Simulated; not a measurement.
**Ag(111) / 3 × (3 Ir(111), 3 Ag(111)) / Ag(111): do interface resistances add?**

Wanted: transmission through repeats of Ag(111) / 3 × (3 Ir(111), 3 Ag(111)) / Ag(111).

Calculated with an electronic-structure code; plane-wave DFT, PBE, PAW files; ballistic transport by layer matching (Landauer), zero bias; PAW set soft_1, in the first sound run; inputs show where later runs differ.

## (1) The starting structure

The cell holds 24 atoms: 15 Ag and 9 Ir. Cell: a = 2.889 Å, b = 2.889 Å, c = 53.001 Å, α = 90.0°, β = 90.0°, γ = 120.0°. It derives from Ag and Ir. Regions: lead, 9 atoms (9 Ag); films, 15 atoms (9 Ir and 6 Ag). The structure is stacked along c, and the current runs across the ab planes.

## (2) With 3 films

The film is laid into the lead at the lead's in-plane lattice, and the cell closes on the lead's own image. The mesh across the current, 28×28, is finer than the density's, because channels open and close sharply across the zone. Energies from -1 to 1 eV in steps of 0.036 eV cover the slope of the Fermi function at 300 K, so the program can form a conductance.

File input.yaml:

```yaml
crystal:
  lattice:
    - [2.8893797293, 0.0, 0.0]
    - [-1.4446898646, 2.5022762467, 0.0]
    - [0.0, 0.0, 53.0005052993]
  atoms:
    - { symbol: Ag, position: [0.0, 0.0, 0.022256096] }
    - { symbol: Ag, position: [0.3333333333, 0.6666666667, 0.0667682881] }
    - { symbol: Ag, position: [0.6666666667, 0.3333333333, 0.1112804801] }
    - { symbol: Ag, position: [0.0, 0.0, 0.1557926721] }
    - { symbol: Ir, position: [0.3333333333, 0.6666666667, 0.1965108303] }
    - { symbol: Ir, position: [0.6666666667, 0.3333333333, 0.2334349547] }
    - { symbol: Ir, position: [0.0, 0.0, 0.2703590791] }
    - { symbol: Ag, position: [0.3333333333, 0.6666666667, 0.3110772373] }
    - { symbol: Ag, position: [0.6666666667, 0.3333333333, 0.3555894294] }
    - { symbol: Ag, position: [0.0, 0.0, 0.4001016214] }
    - { symbol: Ir, position: [0.3333333333, 0.6666666667, 0.4408197796] }
    - { symbol: Ir, position: [0.6666666667, 0.3333333333, 0.477743904] }
    - { symbol: Ir, position: [0.0, 0.0, 0.5146680284] }
    - { symbol: Ag, position: [0.3333333333, 0.6666666667, 0.5553861866] }
    - { symbol: Ag, position: [0.6666666667, 0.3333333333, 0.5998983786] }
    - { symbol: Ag, position: [0.0, 0.0, 0.6444105706] }
    - { symbol: Ir, position: [0.3333333333, 0.6666666667, 0.6851287289] }
    - { symbol: Ir, position: [0.6666666667, 0.3333333333, 0.7220528532] }
    - { symbol: Ir, position: [0.0, 0.0, 0.7589769776] }
    - { symbol: Ag, position: [0.3333333333, 0.6666666667, 0.7996951358] }
    - { symbol: Ag, position: [0.6666666667, 0.3333333333, 0.8442073279] }
    - { symbol: Ag, position: [0.0, 0.0, 0.8887195199] }
    - { symbol: Ag, position: [0.3333333333, 0.6666666667, 0.9332317119] }
    - { symbol: Ag, position: [0.6666666667, 0.3333333333, 0.977743904] }
kpoints:
  mp_grid: { grid: [15, 15, 1] }
hamiltonian:
  xc: pbe
  pseudopotentials: { kind: paw, paw: { folder: soft_1 } }
scf:
  occupations: { method: fermi_dirac, width: 0.1 }
output:
  transmission: { leads: [[0, 1]], kmesh: [28, 28], e_range: [-1.0, 1.0], de: 0.036 }
  write_potential: true
  write_density: true
  volumetric_format: npy
  elf: true
```

Started as:

```bash
dft run input.yaml --threads 4 --pin off --max-ram 8192MiB --backend cpu --events-out ev --progress --plain --runs-dir out
```

Numbers of over 12 decimals in the logs are rounded to 6 here.

The log of the run:

```text
Engine: dft, x86_64-unknown-linux-gnu
Pseudopotentials: kind: paw
Pseudopotential: Ag, paw, valence charge 19, recommended cutoff 420 eV (normal), soft_1/Ag.paw
Pseudopotential: Ir, paw, valence charge 17, recommended cutoff 420 eV (normal), soft_1/Ir.paw
Functional definition: PBE
  parameter kappa = 0.804
  parameter beta = 0.066725
  exchange = pbe_x(kappa = kappa, mu = beta*pi^2/3)
  correlation = pbe_c(beta = beta)
Crystal: 24 atoms, lattice volume = 383.195 Å³
Basis set: ecut = 420 eV, 7449 PW (Γ)
Bands: 263, of which v1, the nominal top of the filled ones, is band 219 counted from 1 (218 counted from 0)
Symmetry: 12 space group operations
Space group: P-3m1 (ITA 164), of the structure as read, at distance tolerance 7.3e-5 Å
k-points: 27 of 225
Non-local potential: Ag, projectors of the file, l = 0: 3, l = 1: 2, l = 2: 2, l = 3: 1
Non-local potential: Ir, projectors of the file, l = 0: 3, l = 1: 2, l = 2: 2, l = 3: 1
PAW form: soft (Blöchl's): semilocal exchange-correlation on the pseudo side does not see the compensation charge
PAW one-centre angular grid: Ag, 590 points (default); XC on 64 Gauss nodes
PAW one-centre angular grid: Ir, 590 points (default); XC on 64 Gauss nodes
Initial density: superposition of atomic densities (chi_scale 0.1, normalization cell, long waves of neutral atoms (reshape's long-wave potential 31.63 eV rms, cloud 2.86 Å wide))
Initial wavefunctions: pseudopotential atomic-orbital guess
Functional: x = pbe(κ = 0.804, μ = 0.219515), c = pbe(β = 0.066725)
SCF iter   1: F=—  HF=-221290.025282 eV  |F-HF|=—  |Δ(HF+E_count)|=         —  Δρ=6.08e-2  dr2=6.66e1  ethr=3.10e-3  ⟨swp⟩=4.4  Hψ=21092  notcnv=0  defer=299
preconditioner: auto → Kerker (q_TF=auto, 2.790 Å⁻¹)  [metal: Δε(μ)=0.009 eV  Ē_g=9.394 eV  σ=0.100 eV  W_gap=0.02  n_scr=172 (ndim 8)  ℏωp=29.8 eV  f_vac=0.000  D(μ)=15.91/eV (n_scr^D=160)]
SCF iter   2: F=—  HF=-221287.057814 eV  |F-HF|=—  |Δ(HF+E_count)|=    2.97e0  Δρ=3.25e-2  dr2=4.35e1  ethr=3.10e-3  ⟨swp⟩=2.0  Hψ=8550  notcnv=0  defer=621
SCF iter   3: F=—  HF=-221285.744337 eV  |F-HF|=—  |Δ(HF+E_count)|=    1.31e0  Δρ=6.30e-3  dr2=2.17e1  ethr=3.10e-3  ⟨swp⟩=2.0  Hψ=6935  notcnv=0  defer=621
SCF iter   4: F=—  HF=-221285.637380 eV  |F-HF|=—  |Δ(HF+E_count)|=   1.07e-1  Δρ=5.38e-3  dr2=3.58e0  ethr=3.10e-3  ⟨swp⟩=1.1  Hψ=8198  notcnv=0  defer=611
SCF iter   5: F=—  HF=-221285.587454 eV  |F-HF|=—  |Δ(HF+E_count)|=   4.99e-2  Δρ=2.44e-3  dr2=2.07e-1  ethr=8.16e-4  ⟨swp⟩=1.0  Hψ=6481  notcnv=0  defer=618
SCF iter   6: F=—  HF=-221285.587214 eV  |F-HF|=—  |Δ(HF+E_count)|=   2.41e-4  Δρ=7.59e-4  dr2=5.61e-2  ethr=4.73e-5  ⟨swp⟩=1.0  Hψ=6481  notcnv=0  defer=618
SCF iter   7: F=—  HF=-221285.586964 eV  |F-HF|=—  |Δ(HF+E_count)|=   2.50e-4  Δρ=2.96e-4  dr2=3.44e-3  ethr=1.28e-5  ⟨swp⟩=1.0  Hψ=6481  notcnv=0  defer=618
SCF iter   8: F=—  HF=-221285.586902 eV  |F-HF|=—  |Δ(HF+E_count)|=   6.16e-5  Δρ=1.00e-4  dr2=9.31e-4  ethr=7.86e-7  ⟨swp⟩=1.0  Hψ=6713  notcnv=0  defer=618
SCF iter   9: F=—  HF=-221285.586887 eV  |F-HF|=—  |Δ(HF+E_count)|=   1.54e-5  Δρ=4.51e-5  dr2=1.80e-4  ethr=2.12e-7  ⟨swp⟩=1.0  Hψ=6481  notcnv=0  defer=618
SCF iter  10: F=—  HF=-221285.586842 eV  |F-HF|=—  |Δ(HF+E_count)|=   4.44e-5  Δρ=1.27e-5  dr2=1.02e-5  ethr=4.10e-8  ⟨swp⟩=1.0  Hψ=6481  notcnv=0  defer=618
SCF iter  11: F=—  HF=-221285.587022 eV  |F-HF|=—  |Δ(HF+E_count)|=   1.79e-4  Δρ=4.68e-6  dr2=1.46e-6  ethr=2.33e-9  ⟨swp⟩=1.1  Hψ=6969  notcnv=0  defer=619
SCF iter  12: F=—  HF=-221285.587022 eV  |F-HF|=—  |Δ(HF+E_count)|=   7.54e-8  Δρ=2.14e-6  dr2=3.86e-7  ethr=3.33e-10  ⟨swp⟩=1.2  Hψ=6500  notcnv=0  defer=619
SCF iter  13: F=-221285.587021 eV  HF=-221285.587022 eV  |F-HF|=5.03e-8  |Δ(HF+E_count)|=   2.26e-8  Δρ=8.59e-7  dr2=5.11e-8  ethr=2.28e-11  ⟨swp⟩=8.1  Hψ=24943  notcnv=0
SCF 1 converged in 13 iterations: F = -221285.587021 eV  dr2 = 5.11e-8
  greatest PAW one-centre occupation: 1.001 electrons in one spin orbital (limit 2), on the Ag atom at site 19 (counted from 0), in its partial waves of l = 0
transmission: 624 of 6240 steps passed
transmission: 1248 of 6240 steps passed
[...]
transmission: 6240 of 6240 steps passed
SCF converged after 13 iterations
Free energy (F): -221285.587021 eV
Harris-Foulkes:  -221285.587022 eV  (|F-HF|=5.03e-8)
Internal energy: -221285.036896 eV  (E = F + TS)
E sigma→0 (E₀):  -221285.311959 eV
Entropy (-TS):   -0.550125 eV (-22.922 meV/atom)
Fermi energy:    19.989834 eV
--- Per-component energies (eV) ---
  E_band       = -4352.260470
  E_kinetic    = 11887.927207
  E_local      = -42638.396667  (includes V_loc(G=0)·N_el)
  E_nonlocal   = 2187.413405
  E_hartree    = 19785.401556
  E_xc         = -4463.187371
  E_vxc        = -5337.248102  (∫ρ·V_xc dr)
  E_paw        = -142715.706938  (= ΣΔE_a)
  E_vpaw       = -10022.772666  (= ΣTr[D̂ρ^β])
  E_aug_tail   = 0.008766  (compensation charges beyond the density's cutoff)
  E_ewald      = -65328.496854
  E_smearing   = -0.550125  (= −TS)
  E_closure    = 0.000000  (closes the sum)
  Σ components = -221285.587021   (vs F -221285.587021, Δ=0.00e0)
--- Band table (eV; the first three rows and the last of 27) ---
  k-point 0: bands = [... 215 lower, 18.0165, 18.0524, 18.8264, 19.0202, 19.0380, 19.0380, 19.0422, 19.0422, ... 40 higher]
  k-point 1: bands = [... 215 lower, 18.1103, 18.2046, 18.5574, 18.8560, 18.8593, 18.8623, 18.9045, 18.9611, ... 40 higher]
  k-point 2: bands = [... 215 lower, 18.0942, 18.1376, 18.4328, 18.6578, 18.7312, 18.7359, 18.7404, 18.8532, ... 40 higher]
  k-point 26: bands = [... 215 lower, 20.3560, 23.1023, 23.1023, 23.1183, 23.2411, 23.2411, 23.2476, 23.2476, ... 40 higher]
--- Transmission ---
  basis      : 61 plane waves across, 78 finite elements along
  points     : 80, standing for a mesh of 28 x 28
  filling    : by the input's occupations and mesh, since the crystals that have channels conduct as metals do. If one of these is a semiconductor, that mesh has misplaced its level
  energies   : 56 from -1.000000 to 0.980000 eV about the Fermi level, 0.036000 eV apart; the leads are filled to 0.000000 eV, and channels, transmission and decay are at 0.008000 eV
  crystal 0  : Ag1, at the sites [0, 1], period 2.3592 Å, over 21.23 Å; its Hamiltonian steps by up to 7.1 meV
    offset         : up to 0.0000 Å between an atom of the period and one for which it stands
    filled         : 32.3 meV over the level at which it is neutral
    channels       : 7.844388e-1 a spin
    conductance    : 8.4361e14 S/m² at 300 K; may be off by some 0.0 % by where its bands' edges are placed, 3.6 % from the k-mesh, 0.0 % from the distance to neutral
    slowest decay  : 0.0432 /Å at (0.0714, 0.0000)
  junction   : crystal 0 to crystal 0, -0.70 to 49.94 Å
    transmission   : 4.778844e-1 a spin
    conductance    : 5.1976e14 S/m² at 300 K (4.6168e14 on every other point, 5.2153e14 on every other energy)
    error estimate : 0.3 % from the energy spacing and 0.0 % from band edges of the leads and from resonances (wavevectors taken as independent; lower de), 10.5 % from the k-mesh, 7.3 % from the steps of its leads' Hamiltonians or their offsets (lay more layers), 2.9 % from the distance to neutral
    resistance     : 7.3858e-4 Ω µm² beyond half of each lead's own
```

The job ended after 2.6 min (4 threads of Intel Xeon Platinum 8375C at 2.90GHz (Ice Lake), shared host; peak memory 3.1 GiB).

This step gave:

```
free energy                                                                : -221285.5870 eV
energy at zero smearing                                                    : -221285.3120 eV
Fermi energy                                                               : 19.99 eV
cell area                                                                  : 7.230 Å²
step of the lead's potential                                               : 7.1 meV
ballistic conductance of the lead                                          : 8.44e14 S/m²
estimated errors of the lead's conductance                                 : 0, 3.6, 0 % (band edges, k-mesh, distance from neutral)
lead conductance per cell                                                  : 0.7872 G₀
conductance of the junction                                                : 5.20e14 S/m²
junction conductance per cell                                              : 0.4850 G₀
estimated errors of the junction's conductance                             : 0.3, 0, 10.5, 7.3, 2.9 % (energy step, band edges, k-mesh, leads' steps, distance from neutral)
area resistance that the stack adds (contact term taken off, spin by spin) : 0.7386 fΩ m²
```

Per spin. Transmission, zone mean against energy, zero at the Fermi level:

```csv
energy (eV),"transmission, zone mean"
-1.000,0.299
-0.892,0.285
-0.820,0.291
-0.712,0.298
-0.640,0.324
-0.532,0.356
-0.424,0.433
-0.352,0.435
-0.244,0.444
-0.172,0.519
-0.136,0.492
-0.064,0.535
0.008,0.478
0.044,0.456
0.116,0.439
0.188,0.478
0.224,0.471
0.332,0.427
0.404,0.410
0.512,0.472
0.620,0.369
0.692,0.418
0.728,0.442
0.800,0.380
0.872,0.410
0.980,0.380
```

Per spin. Open channels, zone mean, lead against energy, zero at the Fermi level:

```csv
energy (eV),"open channels, zone mean, lead"
-1.000,0.690
-0.928,0.690
-0.856,0.690
-0.784,0.698
-0.712,0.698
-0.676,0.698
-0.604,0.736
-0.532,0.782
-0.460,0.800
-0.388,0.800
-0.316,0.792
-0.244,0.792
-0.172,0.792
-0.100,0.792
-0.028,0.784
0.008,0.784
0.080,0.815
0.152,0.861
0.224,0.846
0.296,0.846
0.368,0.846
0.440,0.838
0.512,0.838
0.584,0.838
0.656,0.838
0.692,0.838
0.764,0.823
0.836,0.830
0.908,0.876
0.980,0.869
```

Transmission over k1 and k2. At 0.0080 eV from the Fermi level.

log10 of the mean of each cell; the least values stand at a floor. Values, 12 rows by 16 columns:
```
-1.1 -0.3 -0.4 -0.1  0.0  0.0 -0.2 -0.4 -0.6 -1.0 -2.1 -6.0 -6.0 -6.0 -6.0 -5.0
-0.2 -0.3 -0.6 -0.3 -0.1 -0.2 -0.1 -0.3 -0.5 -0.4 -0.3 -1.0 -6.0 -6.0 -6.0 -6.0
-0.1  0.0 -0.1 -0.4 -0.4 -0.3 -0.3 -0.2 -0.5 -0.1  0.0 -0.1 -0.7 -6.0 -6.0 -6.0
-0.1  0.0 -0.2 -0.8  0.0 -0.2 -0.1 -0.1 -0.2 -0.2 -0.4 -0.1  0.0 -0.4 -1.4 -6.0
-0.4 -0.1 -0.1 -0.5  0.0 -0.1 -0.2 -0.2 -0.3  0.0 -0.1 -0.4  0.0 -0.2 -0.5 -4.2
-1.3 -0.3 -0.5 -0.6 -0.1 -0.2 -0.2 -6.0 -1.2 -0.3 -0.3 -0.1 -0.4 -0.7 -0.2 -1.1
-1.7 -0.6 -0.5 -0.2 -0.3 -0.1 -0.1 -0.2 -0.9 -0.4 -0.1 -0.1 -0.2 -0.2 -0.3 -0.3
-0.4 -1.8 -0.4  0.0 -0.1 -0.5 -0.2 -0.1 -0.3 -0.1 -0.3 -0.1 -0.2 -0.5  0.0 -0.1
-0.3 -6.0 -1.8 -0.5  0.0 -0.1 -0.2 -0.2 -0.1  0.0  0.0 -0.1 -0.3 -0.2  0.0  0.0
-0.3 -6.0 -6.0 -6.0 -0.8 -0.1 -0.1 -0.3 -0.7 -0.3 -0.5 -0.6 -0.3 -0.4 -0.2 -0.1
-0.7 -6.0 -6.0 -6.0 -6.0 -1.1 -0.7 -0.4 -0.3 -0.2  0.0  0.0  0.0 -0.3 -0.3 -0.3
-3.4 -1.6 -0.5 -0.4 -0.4 -0.4 -0.8 -3.9 -1.0 -0.5 -0.2  0.0  0.0 -0.1 -0.3 -1.6
```
Columns: k1 (b1) from -0.5 to 0.464; rows upwards: k2 (b2) from -0.5 to 0.464.

Open channels over k1 and k2. At 0.0080 eV from the Fermi level.

Values, 12 rows by 16 columns, each cell a mean:
```
1.00 1.00 1.00 1.00 1.00 1.00 1.00 1.00 1.00 0.76 0.04 0.00 0.00 0.00 0.00 0.24
1.00 1.00 1.00 1.00 1.00 1.00 1.00 1.00 1.00 1.00 0.73 0.12 0.00 0.00 0.00 0.00
1.00 1.00 1.00 1.00 1.00 1.00 1.00 1.00 1.00 1.00 1.00 0.92 0.24 0.00 0.00 0.00
1.00 1.00 1.00 1.00 1.00 1.00 1.00 1.00 1.00 1.00 1.00 1.00 1.00 0.51 0.04 0.00
1.00 1.00 1.00 1.00 1.00 1.00 0.96 0.71 0.84 1.00 1.00 1.00 1.00 1.00 0.73 0.29
1.00 1.00 1.00 1.00 1.00 1.00 0.86 0.00 0.06 0.63 1.00 1.00 1.00 1.00 1.00 1.00
0.94 0.90 1.00 1.00 1.00 1.00 1.00 0.76 0.14 0.39 1.00 1.00 1.00 1.00 1.00 1.00
0.57 0.08 0.63 1.00 1.00 1.00 1.00 1.00 1.00 1.00 1.00 1.00 1.00 1.00 1.00 1.00
0.57 0.00 0.02 0.39 1.00 1.00 1.00 1.00 1.00 1.00 1.00 1.00 1.00 1.00 1.00 1.00
0.57 0.00 0.00 0.00 0.18 0.84 1.00 1.00 1.00 1.00 1.00 1.00 1.00 1.00 1.00 1.00
0.57 0.00 0.00 0.00 0.00 0.08 0.63 1.00 1.00 1.00 1.00 1.00 1.00 1.00 1.00 1.00
0.94 0.49 0.43 0.43 0.43 0.43 0.51 1.00 1.00 1.00 1.00 1.00 1.00 1.00 1.00 1.00
```
Columns: k1 (b1) from -0.5 to 0.464; rows upwards: k2 (b2) from -0.5 to 0.464.

Valence density in the ca plane at fractional y = 0.000, with atoms of Ag and Ir within 0.2 Å of it. It is the smooth field of the valence electrons, not physical close to the nuclei.

Ten steps, logarithmic in the rise over the least value, from '0' (0 e/Å³) to '9' (21 e/Å³), each cell a mean:
```
97410000000000002589852111100111136786311000
65210111000011101356531112111122224664211111
32101232100133210123211233322233222332112332
10001343211244210001101234322344211111112442
11001233111233210011111234322343211221112332
53101122100122100245421122211222223453211221
86310010000001001478742111111111135776311110
98410000000000002589862111000011146887410000
```
Columns run along c (16.0 Å, from fractional 0.03 to 0.33 of the cell), rows up along a (2.9 Å). Atoms in or near the plane, at fractional coordinates: Ag at (0.16, 0.00), Ir at (0.27, 0.00).

Electrostatic potential energy in the ca plane at fractional y = 0.000, with atoms of Ag and Ir within 0.2 Å of it. With pseudopotentials it is smooth inside the atoms' cores, unlike the true potential.

Values in eV, 5 rows by 16 columns, each cell a mean:
```
 -2  20  20  22  21  21   0  -2  18  20  21  19 -14 -24  18  21
 12  19  10  20  11  17  14  12  15   9  14   9  11   8  17  11
 20  18   2  18   4  14  21  20  12   0   8   1  19  19  15   4
  4  20  15  21  16  19   8   4  17  14  17  13   3  -5  18  16
  0  19  21  22  22  21   0   0  18  21  22  20 -18 -27  17  22
```
Columns run along c (16.0 Å, from fractional 0.03 to 0.33 of the cell; values clipped at the 3rd and 97th percentile), rows up along a (2.9 Å). Atoms in or near the plane, at fractional coordinates: Ag at (0.16, 0.00), Ir at (0.27, 0.00).

ELF in the ca plane at fractional y = 0.000, with atoms of Ag and Ir within 0.2 Å of it. It is the smooth field of the valence electrons, not physical close to the nuclei.

Ten even steps from '0' (0.15) to '9' (0.82), each cell a mean:
```
75200000000000000368630121100011225556311000
43100000000000000134310111111111224554210000
11000121000011100011101122222222222222100110
00000232100122100000001233222234212222101221
00000122000122100000001133222233222221101221
32000010000011000123211112111121222443110110
64200000000000000256520111100111225665211000
95300000000000001369730122100011125546321000
```
Columns run along c (16.0 Å, from fractional 0.03 to 0.33 of the cell), rows up along a (2.9 Å). Atoms in or near the plane, at fractional coordinates: Ag at (0.16, 0.00), Ir at (0.27, 0.00).

The lead's potential steps by 7.1 meV from period to period, small in itself. The program estimates the junction's conductance to 10 % from the k-mesh, 2.9 % from the leads' distance from neutral and 7.3 % from their steps.

By hand: 1/G − 1/G_lead = 1/0.5198 − 1/0.8436 = 0.739 fΩ m² with G in 10¹⁵ S/m².

[end of part 1 of 2]

[Logs are printed without paths, hosts, clocks, repeated set-up lines and the standing remarks that a program may print on its own settings, such as how far it seeks lower states.]

[Hosts, paths, dates, database ids (printed as entryN), source tags and the programs' standing remarks are cut or masked in the printed files.]
